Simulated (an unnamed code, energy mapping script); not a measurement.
**KCrBr3 in a distorted perovskite structure: exchange couplings from total energies (octahedra turned by 3°)**

How strongly do the moments of KCrBr3 in a distorted perovskite structure couple under PBEsol+U (3.32 eV)? The plan is to run several orders and fit a Heisenberg model.

Main program and level: unnamed code; PBEsol with U = 3.32 eV on Cr d, ortho-atomic projectors; plane waves, U on orthogonalised atomic orbitals unless named otherwise, collinear spin, no spin–orbit coupling.

### 1. Starting point

It takes space group P4/mbm (No. 127, tetragonal). The conventional cell has a = 7.382 Å, b = 7.382 Å, c = 5.227 Å, α = 90.00°, β = 90.00°, γ = 90.00°. Nearest to K lie 12 Br at 3.60 to 3.79 Å. Nearest to Cr lie 6 Br at 2.61 Å. Br has 2 Cr at 2.61 Å and 4 K at 3.69 Å nearest. Nearest to Br lie 2 Cr at 2.61 Å and 4 K at 3.60 to 3.79 Å. perovskite prototype, lattice guessed from radii. Farther neighbours and most contacts between anions are not listed.

This cell was built for the study (perovskite prototype, lattice guessed from radii), not taken from an experiment; the compound need not form in this structure.

The parent cell was relaxed beforehand in the unnamed code under PBEsol with U = 3.15 eV on Cr d, ortho-atomic projectors, from parallel moments.

This cell differs from the relaxed one by: octahedra turned by 3°. The bonds from the magnetic cation to the anions keep their length, so the cell shrinks in the plane.

A Hubbard U penalises fractional filling of the shell. It raises the cost of virtual hops to the neighbours, so couplings that rest on such hops usually weaken.

### 2. Seed run in the crystal's own cell

A corrected shell can settle in several orbital fillings. One parallel run, with an occupation width a fifth wider than the orders use, therefore is to supply the occupation matrices. All orders start from them.

Input file input.yaml:

```yaml
crystal:
  lattice:
    - [5.2199246793, 5.2199246793, 0.0]
    - [-5.2199246793, 5.2199246793, 0.0]
    - [0.0, 0.0, 5.227088222]
  atoms:
    - { symbol: K, position: [0.0, 0.5, 0.5] }
    - { symbol: K, position: [0.5, 0.0, 0.5] }
    - { symbol: Cr, position: [0.0, 0.0, 0.0], spin: 3.0 }
    - { symbol: Cr, position: [0.5, 0.5, 0.0], spin: 3.0 }
    - { symbol: Br, position: [0.0, 0.0, 0.5] }
    - { symbol: Br, position: [0.5, 0.5, 0.5] }
    - { symbol: Br, position: [0.263101945, 0.236898055, 0.0] }
    - { symbol: Br, position: [0.736898055, 0.763101945, 0.0] }
    - { symbol: Br, position: [0.236898055, 0.736898055, 0.0] }
    - { symbol: Br, position: [0.763101945, 0.263101945, 0.0] }
magnetization:
  spin_polarized: true
kpoints:
  mp_grid: { grid: [5, 5, 7] }
hamiltonian:
  xc: pbesol
  hubbard:
    sites: [{ species: Cr, l: d, u_eff: 3.32 }]
    projectors: ortho-atomic
scf:
  occupations: { method: fermi_dirac, width: 0.06 }
output:
  eigenvalues: true
```

On the command line:

```sh
$ dft run input.yaml --threads 4 --pin off --max-ram 8192MiB --backend cpu --events-out ev --progress --plain --runs-dir out
```

Numbers of over 12 decimals in the logs are rounded to 6 here.

Output:

```text
Engine: dft, aarch64-unknown-linux-gnu
Pseudopotentials: kind: paw
Pseudopotential: K, paw, valence charge 9, recommended cutoff 420 eV (normal), K.paw
Pseudopotential: Cr, paw, valence charge 14, recommended cutoff 420 eV (normal), Cr.paw
Pseudopotential: Br, paw, valence charge 7, recommended cutoff 420 eV (normal), Br.paw
Functional definition: PBEsol
  exchange = pbesol_x
  correlation = pbesol_c
Crystal: 10 atoms, lattice volume = 284.851 Å³
Basis set: ecut = 420 eV, 5553 PW (Γ)
Bands: 57, of which v1, the nominal top of the filled ones, is band 44 counted from 1 (43 counted from 0)
Symmetry: 16 space group operations
Space group: P4/mbm (ITA 127), of the structure as read, at distance tolerance 6.6e-5 Å
Magnetic group: BNS 127.387 (UNI 1047), of the structure as read, at distance tolerance 6.6e-5 Å
k-points: 24 of 175
Non-local potential: K, projectors of the file, l = 0: 3, l = 1: 2, l = 2: 2
Non-local potential: Cr, projectors of the file, l = 0: 3, l = 1: 2, l = 2: 3, l = 3: 1
Non-local potential: Br, projectors of the file, l = 0: 2, l = 1: 2, l = 2: 2
PAW form: soft (Blöchl's): semilocal exchange-correlation on the pseudo side does not see the compensation charge
PAW frozen core: K, regenerated for the run's functional, and the local potential with it (the file was generated under x = pbe(κ = 0.804, μ = 0.219515), c = pbe(β = 0.066725))
PAW frozen core: Cr, regenerated for the run's functional, and the local potential with it (the file was generated under x = pbe(κ = 0.804, μ = 0.219515), c = pbe(β = 0.066725))
PAW frozen core: Br, regenerated for the run's functional, and the local potential with it (the file was generated under x = pbe(κ = 0.804, μ = 0.219515), c = pbe(β = 0.066725))
PAW one-centre angular grid: K, 110 points (default); XC on 64 Gauss nodes
PAW one-centre angular grid: Cr, 590 points (default); XC on 64 Gauss nodes
PAW one-centre angular grid: Br, 110 points (default); XC on 64 Gauss nodes
Initial density: superposition of atomic densities (chi_scale 0.1, normalization cell, long waves kept (reshape's long-wave potential 0.00 eV rms))
Starting moments: Σ|m| = 6 μB on 2 of 10 sites
Initial wavefunctions: pseudopotential atomic-orbital guess
Functional: x = pbesol(κ = 0.804, μ = 0.123457), c = pbesol(β = 0.046)
SCF iter   1: F=—  HF=-26157.412132 eV  |F-HF|=—  |Δ(HF+E_count)|=         —  Δρ=4.40e-2 (↑4.40e-2 ↓1.96e-2)  dr2=7.43e0  dr2_m=1.73e0  M=8.000 μB ∫|m|=8.760 μB  β_m=1.00  ethr=3.10e-3  ⟨swp⟩=11.7  Hψ=13939  notcnv=0  defer=23
preconditioner: auto → Kerker (q_TF=auto, 2.243 Å⁻¹)  [metal: Δε(μ)=0.026 eV  Ē_g=10.584 eV  σ=0.060 eV  W_gap=0.11  n_scr=46 (ndim 8)  ℏωp=18.1 eV  f_vac=0.000  D(μ)=2.17/eV (n_scr^D=4)]
[...]
SCF iter  15: F=—  HF=-26156.866644 eV  |F-HF|=—  |Δ(HF+E_count)|=   1.99e-7  Δρ=7.06e-6 (↑7.06e-6 ↓4.10e-6)  dr2=5.33e-7  dr2_m=2.59e-8  M=8.000 μB ∫|m|=8.880 μB  β_m=0.89  ethr=3.85e-9  ⟨swp⟩=2.1  Hψ=3375  notcnv=0  defer=193
SCF iter  16: F=-26156.866644 eV  HF=-26156.866644 eV  |F-HF|=2.60e-8  |Δ(HF+E_count)|=   1.76e-7  Δρ=2.40e-6 (↑2.40e-6 ↓1.46e-6)  dr2=7.46e-8  dr2_m=2.15e-9  M=8.000 μB ∫|m|=8.880 μB  ethr=1.14e-10  ⟨swp⟩=14.7  Hψ=12598  notcnv=0
SCF 1 converged in 16 iterations: F = -26156.866644 eV  dr2 = 7.46e-8
[...]
Symmetry: 8 space group operations
k-points: 36 of 175
[...]
Starting moments: Σ|m| = 6 μB on 2 of 10 sites; this step starts from the density that it was given
[...]
spin=Collinear: Kerker preconditioning applied to the charge; magnetization (m = ρ↑ − ρ↓) channel mixes plain (no charge-response kernel on spin).
[...]
an SCF along what the orbitals of the run's state read of its open shells (or to have them read: on a GPU, or by another smearing), with 8 of the crystal's symmetry operations given up (36 k-points in place of 24), reached no lower state that the run goes on to. This is no proof of a minimum
SCF converged after 16 iterations
Magnetization: 8.0000 μB (48.0000 up, 40.0000 down)
Absolute magnetization: 8.8658 μB (∫|ρ↑−ρ↓|, with the PAW one-centre terms)
Spin contamination: 0.2482 ħ² per cell (⟨S²⟩ above its minimum at these occupations)
Per-site moments (μB) at R_I (Å): [(0.00270878, 1.484268), (0.00270878, 1.484268), (3.703407, 1.078087), (3.703407, 1.078087), (-0.055008, 1.078087), (-0.055008, 1.078087), (-0.055556, 1.078087), (-0.055556, 1.078087), (-0.055556, 1.078087), (-0.055556, 1.078087)]
Free energy (F): -26156.866644 eV
Harris-Foulkes:  -26156.866644 eV  (|F-HF|=2.60e-8)
Internal energy: -26156.845022 eV  (E = F + TS)
E sigma→0 (E₀):  -26156.855833 eV
Entropy (-TS):   -0.021622 eV (-2.162 meV/atom)
Fermi energy:    4.676355 eV
--- Per-component energies (eV) ---
  E_band       = -946.115694
  E_kinetic    = 1992.871925
  E_local      = -7310.242650  (includes V_loc(G=0)·N_el)
  E_nonlocal   = 626.368816
  E_hartree    = 2839.061843
  E_xc         = -2109.785553
  E_vxc        = -1300.596763  (∫ρ·V_xc dr)
  E_hubbard    = 2.469682  (on-site DFT+U / exact-exchange correction)
  E_vhub       = -10.849171  (the Hubbard potential's part of the band-sum identity)
  E_paw        = -17086.323833  (= ΣΔE_a)
  E_vpaw       = -621.796994  (= ΣTr[D̂ρ^β])
  E_aug_tail   = 0.000705  (compensation charges beyond the density's cutoff)
  E_ewald      = -5112.355348
  E_core_change = 1.089391  (= ΣΔE_core)
  E_smearing   = -0.021622  (= −TS)
  E_closure    = -0.000000  (closes the sum)
  Σ components = -26156.866644   (vs F -26156.866644, Δ=0.00e0)
--- Band table (eV; the first three rows and the last of 48) ---
  k-point 0 ↑: bands = [... 40 lower, 3.0141, 3.0141, 3.2006, 3.3610, 3.3940, 3.3940, 3.5486, 3.5722, ... 9 higher]
  k-point 1 ↑: bands = [... 40 lower, 3.0731, 3.0731, 3.2124, 3.3889, 3.3889, 3.3999, 3.5491, 3.9433, ... 9 higher]
  k-point 2 ↑: bands = [... 40 lower, 3.2411, 3.2579, 3.2579, 3.3834, 3.3834, 3.4153, 3.5508, 4.2759, ... 9 higher]
  k-point 23 ↓: bands = [... 40 lower, 8.3660, 8.4844, 8.9710, 9.0136, 9.0156, 9.0535, 9.1937, 9.2591, ... 9 higher]
Occupation matrices written to <dir>
```

It took 96 s on 4 threads of Arm Neoverse V1, shared host; peak memory 2.8 GiB; 6.2 min of CPU time.

Read from the output:

| Item | Value |
| --- | --- |
| final state | ferromagnetic |
| electrons in the corrected shells | 4.756, 4.756 e |
| largest moment | 3.703 μB |

### 3. Order 1: parallel, cell A of 10 atoms

The parallel order is the zero of energy for this cell and mesh.

This run holds the same structure in another cell (a 7.382 → 5.227 Å, c 5.227 → 7.382 Å).

Input file input.yaml:

```yaml
crystal:
  lattice:
    - [0.0, 0.0, 5.227088222]
    - [5.2199246793, 5.2199246793, 0.0]
    - [-5.2199246793, 5.2199246793, 0.0]
  atoms:
    - { symbol: K, position: [0.5, 0.0, 0.5] }
    - { symbol: K, position: [0.5, 0.5, 0.0] }
    - { symbol: Cr, position: [0.0, 0.0, 0.0], spin: 3.0 }
    - { symbol: Cr, position: [0.0, 0.5, 0.5], spin: 3.0 }
    - { symbol: Br, position: [0.5, 0.0, 0.0] }
    - { symbol: Br, position: [0.5, 0.5, 0.5] }
    - { symbol: Br, position: [0.0, 0.263101945, 0.236898055] }
    - { symbol: Br, position: [0.0, 0.736898055, 0.763101945] }
    - { symbol: Br, position: [0.0, 0.236898055, 0.736898055] }
    - { symbol: Br, position: [0.0, 0.763101945, 0.263101945] }
magnetization:
  spin_polarized: true
kpoints:
  mp_grid: { grid: [7, 5, 5] }
hamiltonian:
  xc: pbesol
  hubbard:
    sites:
      - { species: Cr, l: d, u_eff: 3.32 }
      - { site: 2, l: d, u_eff: 3.32, starting_ns: [{ spin: up, occupation_matrix: cr3_major }, { spin: down, occupation_matrix: cr3_minor }] }
      - { site: 3, l: d, u_eff: 3.32, starting_ns: [{ spin: up, occupation_matrix: cr4_major }, { spin: down, occupation_matrix: cr4_minor }] }
    projectors: ortho-atomic
    occupation_matrices:
      cr3_major:
        matrix:
          - [0.715, 0.0, 0.0, 0.0, 0.0]
          - [0.0, 0.994, 0.0, 0.0, 0.0]
          - [0.0, 0.0, 0.994, 0.0, 0.0]
          - [0.0, 0.0, 0.0, 0.714, 0.031]
          - [0.0, 0.0, 0.0, 0.031, 0.99]
      cr3_minor:
        matrix:
          - [0.115, 0.0, 0.0, 0.0, 0.0]
          - [0.0, 0.039, 0.0, 0.0, 0.0]
          - [0.0, 0.0, 0.039, 0.0, 0.0]
          - [0.0, 0.0, 0.0, 0.115, -0.007]
          - [0.0, 0.0, 0.0, -0.007, 0.039]
      cr4_major:
        matrix:
          - [0.715, 0.0, 0.0, 0.0, 0.0]
          - [0.0, 0.994, 0.0, 0.0, 0.0]
          - [0.0, 0.0, 0.994, 0.0, 0.0]
          - [0.0, 0.0, 0.0, 0.714, -0.031]
          - [0.0, 0.0, 0.0, -0.031, 0.99]
      cr4_minor:
        matrix:
          - [0.115, 0.0, 0.0, 0.0, 0.0]
          - [0.0, 0.039, 0.0, 0.0, 0.0]
          - [0.0, 0.0, 0.039, 0.0, 0.0]
          - [0.0, 0.0, 0.0, 0.115, 0.007]
          - [0.0, 0.0, 0.0, 0.007, 0.039]
scf:
  occupations: { method: fermi_dirac, width: 0.05 }
output:
  eigenvalues: true
```

Output:

```text
[...]
Crystal: 10 atoms, lattice volume = 284.851 Å³
Basis set: ecut = 420 eV, 5553 PW (Γ)
Bands: 57, of which v1, the nominal top of the filled ones, is band 44 counted from 1 (43 counted from 0)
Symmetry: 16 space group operations
[...]
k-points: 24 of 175
[...]
Starting moments: Σ|m| = 6 μB on 2 of 10 sites
[...]
SCF iter   1: F=—  HF=-26157.924328 eV  |F-HF|=—  |Δ(HF+E_count)|=         —  Δρ=4.20e-2 (↑4.20e-2 ↓2.03e-2)  dr2=6.43e0  dr2_m=1.72e0  M=8.000 μB ∫|m|=8.755 μB  β_m=1.00  ethr=3.10e-3  ⟨swp⟩=11.9  Hψ=14004  notcnv=0  defer=15
[...]
SCF iter   7: F=—  HF=-26156.845237 eV  |F-HF|=—  |Δ(HF+E_count)|=   2.50e-2  Δρ=4.72e-4 (↑4.72e-4 ↓3.32e-4)  dr2=2.12e-3  dr2_m=4.49e-5  M=8.000 μB ∫|m|=8.872 μB  β_m=0.30  ethr=1.33e-5  ⟨swp⟩=2.1  Hψ=4727  notcnv=0  defer=202
[...]
spin-set hold released at iteration 7 (site moments contracting): the magnetisation degrees of freedom join the quasi-Newton model from the next iteration; the mixer history was flushed
SCF iter   8: F=—  HF=-26156.854066 eV  |F-HF|=—  |Δ(HF+E_count)|=   8.83e-3  Δρ=2.65e-4 (↑2.65e-4 ↓2.62e-4)  dr2=1.26e-3  dr2_m=3.31e-6  M=8.000 μB ∫|m|=8.876 μB  β_m=0.65  ethr=2.41e-6  ⟨swp⟩=1.6  Hψ=3056  notcnv=0  defer=198
[...]
SCF iter  14: F=-26156.863235 eV  HF=-26156.863235 eV  |F-HF|=8.82e-9  |Δ(HF+E_count)|=   8.30e-8  Δρ=2.39e-6 (↑2.39e-6 ↓1.30e-6)  dr2=4.10e-8  dr2_m=1.38e-9  M=8.000 μB ∫|m|=8.880 μB  ethr=1.14e-10  ⟨swp⟩=16.1  Hψ=10656  notcnv=0
SCF 1 converged in 14 iterations: F = -26156.863235 eV  dr2 = 4.10e-8
[...]
SCF converged after 14 iterations
Magnetization: 8.0000 μB (48.0000 up, 40.0000 down)
Absolute magnetization: 8.8657 μB (∫|ρ↑−ρ↓|, with the PAW one-centre terms)
[...]
Per-site moments (μB) at R_I (Å): [(0.00270994, 1.484268), (0.00270994, 1.484268), (3.703398, 1.078087), (3.703398, 1.078087), (-0.055114, 1.078087), (-0.055114, 1.078087), (-0.055466, 1.078087), (-0.055466, 1.078087), (-0.055466, 1.078087), (-0.055466, 1.078087)]
Free energy (F): -26156.863235 eV
[...]
Internal energy: -26156.847187 eV  (E = F + TS)
E sigma→0 (E₀):  -26156.855211 eV
Entropy (-TS):   -0.016049 eV (-1.605 meV/atom)
Fermi energy:    4.676257 eV
[...]
--- Specified on-site occupations, and those of the state reported ---
  electrons in the specified blocks: 9.5080 specified, 9.5114 found
  site 3 (l=d) ↑: largest change of an orbital's occupation 0.0017; electrons 4.4070 specified, 4.4079 found; spectral distance 0.0021
[...]
site 3 (l=d) ↓: largest change of an orbital's occupation 0.0006; electrons 0.3470 specified, 0.3478 found; spectral distance 0.0007
[...]
--- Band table (eV; the first three rows and the last of 48) ---
  k-point 0 ↑: bands = [... 40 lower, 3.0141, 3.0141, 3.2014, 3.3622, 3.3938, 3.3938, 3.5450, 3.5746, ... 9 higher]
  k-point 1 ↑: bands = [... 40 lower, 2.8002, 3.0545, 3.1919, 3.2975, 3.3484, 3.3632, 3.6435, 3.8069, ... 9 higher]
  k-point 2 ↑: bands = [... 40 lower, 3.0041, 3.0438, 3.0933, 3.1622, 3.2152, 3.2788, 3.7324, 3.7819, ... 9 higher]
  k-point 23 ↓: bands = [... 40 lower, 8.3672, 8.4856, 8.9719, 9.0131, 9.0151, 9.0545, 9.1931, 9.2584, ... 9 higher]
Occupation matrices written to <dir>
```

Run time: 21 s. Hardware: 4 threads; peak memory 1.1 GiB.

Spin moment in the sphere by atom:

| atom | spin moment in the sphere (μB) |
| --- | --- |
| K1 | 0.00 |
| K2 | 0.00 |
| Cr3 | 3.70 |
| Cr4 | 3.70 |
| Br5 | -0.06 |
| Br6 | -0.06 |
| Br7 | -0.06 |
| Br8 | -0.06 |
| Br9 | -0.06 |
| Br10 | -0.06 |

The run ends ferromagnetic.

(Continued in part 2 of 2.)

[Logs and program files are shortened in this print: banners, set-up blocks, solver, clock and traceback lines can be left out without a mark of their own.]

[Logs are printed without paths, hosts, clocks, repeated set-up lines and the standing remarks that a program may print on its own settings, such as how far it seeks lower states.]

[Hosts, paths, dates, database ids (printed as entryN), source tags and the programs' standing remarks are cut or masked in the printed files.]

[Where a cell is said to come from a database of computed structures, the database is the Materials Project.]
